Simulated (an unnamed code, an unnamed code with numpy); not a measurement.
# Carriers in LuAs (invented, zincblende type), part 2 of 3

Aim: where do the bands of LuAs (invented, zincblende type) have their extrema, how heavy are electrons and holes, and what Seebeck coefficient follows?

unnamed code; DFT LDA, scalar-relativistic, plane waves, PAW.

So far, gap on the ground-state mesh (eV): step 2 (a first look on a coarse mesh) 1.04; step 3 (rough relaxation) 1.47; step 5 (tighter thresholds) 1.47. The relaxed cell has a = 6.194 Å (conventional setting).

## Step 6: Band mesh and path

Transport needs the bands over the whole zone. They are solved at fixed density on 14×14×14 points, with empty bands.

Input file input.yaml:

```yaml
crystal:
  lattice:
    - [0.0, 3.0971913971, 3.0971913971]
    - [3.0971913971, 0.0, 3.0971913971]
    - [3.0971913971, 3.0971913971, 0.0]
  atoms:
    - { symbol: Lu, position: [0.0, 0.0, 0.0] }
    - { symbol: As, position: [0.75, 0.75, 0.75] }
kpoints:
  mp_grid: { grid: [8, 8, 8] }
  band_path:
    path:
      - [[0.0, 0.0, 0.0], [0.5, 0.0, 0.5], [0.5, 0.25, 0.75], [0.375, 0.375, 0.75], [0.0, 0.0, 0.0], [0.5, 0.5, 0.5], [0.625, 0.25, 0.625], [0.5, 0.25, 0.75], [0.5, 0.5, 0.5], [0.375, 0.375, 0.75]]
      - [[0.625, 0.25, 0.625], [0.5, 0.0, 0.5]]
    npoints: 8
hamiltonian:
  xc: lda
scf:
  occupations: { method: gaussian, width: 0.01 }
  n_extra_bands: 8
output:
  eigenvalues: true
  boltztrap: { nscf_kmesh: [14, 14, 14] }
checkpoint:
  read: start.run
  write: ck
  compress: false
  write_wavefunctions: false
  write_every: 100000
```

Run with:

```
dft run input.yaml --threads 16 --pin off --max-ram 61440MiB --backend cuda --events-out ev --progress --plain --runs-dir out --max-vram 78GiB
```

Numbers of over 12 decimals in the logs are rounded to 6 here.

The log of the run:

```text
[...]
GPU FFT provider: cuFFT
GPU libraries: cuBLAS 13.8.1, cuFFT 12.4.0, cuSOLVER 12.3.2
[...]
Crystal: 2 atoms, lattice volume = 59.420 Å³
Basis set: ecut = 420 eV, 1211 PW (Γ)
Bands: 28, of which v1, the nominal top of the filled ones, is band 20 counted from 1 (19 counted from 0)
Symmetry: 24 space group operations
[...]
k-points: 29 of 512 (time reversal used)
[...]
Stability of the state it starts from, as read at its close in the unpolarized treatment: not read negative (Ritz values of 1 − χ₀K, real part plus size of imaginary part, from 1.1 to 2.8, by its mixing steps under the symmetry group of the SCF that read it)
[...]
GPU buffer pool allocated for 27000 grid points (all kernels)
[...]
SCF iter   1: F=—  HF=-19268.371687 eV  |F-HF|=—  |Δ(HF+E_count)|=         —  Δρ=4.25e-7  dr2=6.82e-11  ethr=1.44e-8  ⟨swp⟩=4.9  Hψ=7626  notcnv=0
eigensolver tolerance schedule: the retry pair's looser diagonalisation over-reported the residual by 84649.29 of it (diagonalisation noise at 0.65 of the residual, at the tolerance the schedule requests for it); recorded, not acted on — ethr = c·dr2/N_el stays at c = 1.0e-1
[...]
SCF iter   2: F=-19268.371733 eV  HF=-19268.371733 eV  |F-HF|=1.75e-10  |Δ(HF+E_count)|=   4.64e-5  Δρ=3.28e-7  dr2=8.23e-11  ethr=1.00e-12  ⟨swp⟩=7.8  Hψ=4773  notcnv=0
SCF 1 converged in 2 iterations: F = -19268.371733 eV  dr2 = 8.23e-11
[...]
NSCF: frozen V_eff on 82 k-points, pencils in batches of 32, up to order 124
[...]
SCF converged after 2 iterations
Free energy (F): -19268.371733 eV
[...]
Internal energy: -19268.371733 eV  (E = F + TS)
E sigma→0 (E₀):  -19268.371733 eV
Fermi energy:    8.930042 eV
[...]
--- Band table (eV; the first three rows and the last of 29) ---
  k-point 0: bands = [... 16 lower, 4.2094, 7.4352, 7.4352, 7.4352, 10.7826, 11.8231, 11.8231, 15.8729, ... 4 higher]
  k-point 1: bands = [... 16 lower, 4.2118, 7.0367, 7.4934, 7.4934, 11.4564, 11.7148, 11.7148, 15.2374, ... 4 higher]
  k-point 2: bands = [... 16 lower, 4.2151, 6.4068, 7.6168, 7.6168, 11.6427, 11.6427, 12.5789, 13.8035, ... 4 higher]
  k-point 28: bands = [... 16 lower, 4.2156, 6.5288, 6.6988, 8.0766, 9.8634, 11.7449, 12.4815, 13.2534, ... 4 higher]
```

Wall time 3 s (1 × NVIDIA GB200 with 16 threads of Arm Neoverse V2, shared host); peak memory 1 GiB.

The electronic bands at the labelled points (eV, zero at the Fermi level of the run; v1 is the highest filled band, c1 the lowest empty one):

```csv
point,v4,v3,v2,v1,c1,c2,c3,c4
Γ,-4.72,-1.50,-1.50,-1.50,1.85,2.89,2.89,6.94
halfway,-4.71,-2.74,-1.19,-1.19,1.54,3.38,4.66,4.96
X,-4.71,-3.31,-0.73,-0.73,0.73,2.36,4.00,4.10
halfway,-4.71,-3.05,-1.32,-0.80,0.84,2.62,3.67,4.21
W,-4.71,-2.40,-2.23,-0.85,0.93,2.81,3.55,4.32
halfway,-4.71,-2.70,-1.89,-0.85,0.99,2.83,3.41,4.51
K,-4.72,-2.83,-1.71,-0.85,1.05,2.92,3.19,4.84
halfway,-4.71,-2.63,-1.49,-1.21,2.32,3.07,3.72,4.78
Γ,-4.72,-1.50,-1.50,-1.50,1.85,2.89,2.89,6.94
halfway,-4.71,-2.52,-1.31,-1.31,2.71,2.71,3.65,4.87
L,-4.72,-3.05,-1.20,-1.20,2.70,3.29,3.29,4.49
halfway,-4.72,-2.83,-1.68,-1.05,1.94,3.09,3.12,5.11
U,-4.72,-2.83,-1.71,-0.85,1.05,2.92,3.19,4.84
halfway,-4.71,-2.70,-1.89,-0.85,0.99,2.83,3.41,4.51
W,-4.71,-2.40,-2.23,-0.85,0.93,2.81,3.55,4.32
halfway,-4.72,-2.75,-1.80,-1.01,1.75,2.92,3.27,5.07
L,-4.72,-3.05,-1.20,-1.20,2.70,3.29,3.29,4.49
halfway,-4.72,-2.83,-1.68,-1.05,1.94,3.09,3.12,5.11
K,-4.72,-2.83,-1.71,-0.85,1.05,2.92,3.19,4.84
jump to U,-4.72,-2.83,-1.71,-0.85,1.05,2.92,3.19,4.84
halfway,-4.71,-3.18,-1.06,-0.77,0.80,2.53,3.64,4.37
X,-4.71,-3.31,-0.73,-0.73,0.73,2.36,4.00,4.10
```

The path shows a direct gap of 1.47 eV (valence top at X, conduction bottom at X).

## Step 7: Curvature at the band edges

The curvature is taken from levels at small steps around each extremum, in 13 directions and at two step lengths.

input.yaml, the sections that differ from step 6:

```yaml
kpoints:
  mp_grid: { grid: [8, 8, 8] }
output:
  eigenvalues: true
  eigenstates:
    kpoints:
      - [0.0, -0.5, -0.5]
      - [0.0, -0.496056533, -0.496056533]
      - [0.003943467, -0.5, -0.496056533]
      - [0.003943467, -0.496056533, -0.5]
      - [0.002788452, -0.497211548, -0.494423096]
      - [-0.002788452, -0.497211548, -0.5]
      - [0.002788452, -0.494423096, -0.497211548]
      - [-0.002788452, -0.5, -0.497211548]
      [... 98 more points cut here ...]
# crystal, hamiltonian, scf, checkpoint: as in step 6
```

The log of the run:

```text
[...]
GPU FFT provider: cuFFT
GPU libraries: cuBLAS 13.8.1, cuFFT 12.4.0, cuSOLVER 12.3.2
[...]
Crystal: 2 atoms, lattice volume = 59.420 Å³
Basis set: ecut = 420 eV, 1211 PW (Γ)
Bands: 28, of which v1, the nominal top of the filled ones, is band 20 counted from 1 (19 counted from 0)
Symmetry: 24 space group operations
[...]
k-points: 29 of 512 (time reversal used)
[...]
GPU buffer pool allocated for 27000 grid points (all kernels)
[...]
SCF iter   2: F=-19268.371733 eV  HF=-19268.371733 eV  |F-HF|=1.75e-10  |Δ(HF+E_count)|=   4.64e-5  Δρ=3.28e-7  dr2=8.23e-11  ethr=1.00e-12  ⟨swp⟩=7.8  Hψ=4773  notcnv=0
SCF 1 converged in 2 iterations: F = -19268.371733 eV  dr2 = 8.23e-11
[...]
SCF converged after 2 iterations
Free energy (F): -19268.371733 eV
[...]
Internal energy: -19268.371733 eV  (E = F + TS)
E sigma→0 (E₀):  -19268.371733 eV
Fermi energy:    8.930042 eV
[...]
--- Band table (eV; the first three rows and the last of 29) ---
  k-point 0: bands = [... 16 lower, 4.2094, 7.4352, 7.4352, 7.4352, 10.7826, 11.8231, 11.8231, 15.8729, ... 4 higher]
  k-point 1: bands = [... 16 lower, 4.2118, 7.0367, 7.4934, 7.4934, 11.4564, 11.7148, 11.7148, 15.2374, ... 4 higher]
  k-point 2: bands = [... 16 lower, 4.2151, 6.4068, 7.6168, 7.6168, 11.6427, 11.6427, 12.5789, 13.8035, ... 4 higher]
  k-point 28: bands = [... 16 lower, 4.2156, 6.5288, 6.6988, 8.0766, 9.8634, 11.7449, 12.4815, 13.2534, ... 4 higher]
```

Elapsed: 1.9 s, on 1 × NVIDIA GB200 with 16 threads; peak memory 1 GiB; 2.1 s of CPU time.

This step gave:

```
gap                             : 1.466 eV
least direct gap at the extrema : 1.466 eV
```

Principal masses from central differences at 0.008 and 0.03 1/Å; none where several bands meet, where no mass tensor could be fitted or where the gap at the point is too small for a parabola. Band extrema:

```csv
band,point,k1,k2,k3,valleys in the zone,degeneracy,E - E_VBM (eV),direct gap there (eV),m1 (m_e),m2 (m_e),m3 (m_e),DOS mass of one valley (m_e),conductivity mass (m_e),non-parabolicity (1/eV)
conduction,"(0,-0.5,-0.5)",0,-0.5,-0.5,3,1,1.466,1.466,1.65,1.84,1.84,1.77,1.77,-
valence,"(0,-0.5,-0.5)",0,-0.5,-0.5,3,2,0,1.466,-,-,-,-,-,-
```

Cartesian directions of the cell. Directional masses, by row:

| band | point | branch from the edge | offset from the edge (eV) | m along 100 (m_e) | m along 010 (m_e) | m along 001 (m_e) | m along 110 (m_e) | m along 101 (m_e) | m along 011 (m_e) | m along 111 (m_e) |
| --- | --- | --- | --- | --- | --- | --- | --- | --- | --- | --- |
| conduction | (0,-0.5,-0.5) | 1 | 0 | 1.67 | 1.85 | 1.85 | 1.73 | 1.73 | 1.84 | 1.76 |
| valence | (0,-0.5,-0.5) | 1 | 0 | 1.4 | 2.94 | 2.94 | 1.9 | 1.9 | 3.52 | 2.34 |
| valence | (0,-0.5,-0.5) | 2 | 0 | 1.4 | 0.336 | 0.336 | 0.542 | 0.542 | 0.33 | 0.443 |

The refined gap is 1.466 eV, within a few meV of the value on the ground-state mesh. Spin–orbit coupling is left out, and with these heavy atoms it can move the edges and change the masses.

## Step 8: Transport from the interpolated bands

Boltzmann transport with one relaxation time: doping only moves the chemical potential, and τ drops out of the Seebeck and Hall coefficients.

This step: DFT LDA, scalar-relativistic, plane waves, PAW (unnamed code with numpy post-processing).

This step gave:

```
hole density-of-states mass at 300 K     : 6.3 m_e, all valleys
electron density-of-states mass at 300 K : 3.24 m_e, all valleys; rough where light
gap used                                 : 1.466 eV
```

(Part 2 of 3 ends here.)

[Launcher and loader lines and one remark on files are left out of these logs.]

[Logs are printed without paths, hosts, clocks, repeated set-up lines and the standing remarks that a program may print on its own settings, such as how far it seeks lower states.]

[Hosts, paths, dates, database ids (printed as entryN), source tags and the programs' standing remarks are cut or masked in the printed files.]
